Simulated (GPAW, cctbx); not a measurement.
# Reading charge transfer from structure factors

MgCo3C, Pm-3m (no. 221), a = 3.7836 Å, b = 3.7836 Å, c = 3.7836 Å, α = 90.00°, β = 90.00°, γ = 90.00°.

| atom | mult. | x | y | z |
| --- | --- | --- | --- | --- |
| Co1 | 3 | 0 | 1/2 | 1/2 |
| Mg1 | 1 | 0 | 0 | 0 |
| C1 | 1 | 1/2 | 1/2 | 1/2 |

The structure was built from the perovskite structure type, with a starting volume within about 10 % of a database entry's, and then relaxed; it need not be the stable form.

Absolute values of the static structure factors of the conventional cell from DFT (PBE, GPAW) against free spherical atoms, in electrons:

```csv
hkl,d (Å),free atoms,crystal
010,3.784,18.30,18.69
011,2.675,8.83,8.84
111,2.184,65.09,64.98
020,1.892,67.01,67.08
021,1.692,12.82,12.89
121,1.545,7.41,7.30
022,1.338,54.71,54.70
122,1.261,10.51,10.48
030,1.261,10.51,10.20
031,1.196,6.33,6.43
```

**Question.** Which way does charge move, and which reflections show it best?

Project each element's phase sum on the total phase. |F| rises if density moves to atoms that scatter in phase and falls if it moves to atoms that scatter against it; the rule is for low angles, since changes of shape take over beyond. Where all elements are in phase the terms compete, and the compactness of the donor's and the acceptor's density matters too.

| hkl | Co in phase | Mg in phase | C in phase | change (e) | (%) |
| --- | --- | --- | --- | --- | --- |
| 010 | +1.0 | -1.0 | +1.0 | +0.39 | +2.1 |
| 011 | +1.0 | -1.0 | -1.0 | 0.00 | 0.0 |
| 111 | +3.0 | +1.0 | -1.0 | -0.10 | -0.2 |
| 020 | +3.0 | +1.0 | +1.0 | +0.07 | +0.1 |
| 021 | +1.0 | -1.0 | +1.0 | +0.07 | +0.5 |
| 121 | +1.0 | -1.0 | -1.0 | -0.11 | -1.5 |
| 022 | +3.0 | +1.0 | +1.0 | -0.01 | 0.0 |
| 122 | +1.0 | -1.0 | +1.0 | -0.03 | -0.2 |

Low-angle reflections that set elements apart and change by more than 0.05 e: 010 and 111 (011 hardly moves and tells little). The signs fit a gain of density on C and a loss on Mg. The best witness is 010, +2.1 %, where C enters with +1.0. The real-space density agrees: Voronoi charges Co -0.01, Mg +0.33, C -0.29 e. The shortest bond, Co–C, has Δρ = +0.07 e/Å³ at its midpoint. Limits: a ferromagnetic start is the only order tried, and the real ground state may be antiferromagnetic or insulating.

Measured cost of the runs behind these results (MgCo3C), on shared hosts:

| program | run | level | atoms | k-mesh | cutoff | hardware | wall time |
| --- | --- | --- | --- | --- | --- | --- | --- |
| GPAW | relaxation | PBE, spin-polarised | 5 | 5×5×5 | 670 eV | 4 MPI ranks of Intel Xeon Platinum 8581C at 2.30GHz (Emerald Rapids) | 30 s |
| GPAW | SCF and density | PBE, spin-polarised | 5 | 6×6×6 | 550 eV | 4 MPI ranks of Intel Xeon Platinum 8581C at 2.30GHz (Emerald Rapids) | 15 s |
| cctbx | structure factors | – | – | – | – | 1 thread of Intel Xeon Platinum 8581C at 2.30GHz (Emerald Rapids) | 0.21 s |

Each time is that of one step. Some steps read the files of earlier runs, which need not all be listed here.

[Outputs are excerpts: Python notices, other lines and further rows are left out; steps that failed or that the build refused (PBEsol, TPSS) are not shown.]

[Logs are printed without paths, hosts, clocks, repeated set-up lines and the standing remarks that a program may print on its own settings, such as how far it seeks lower states.]
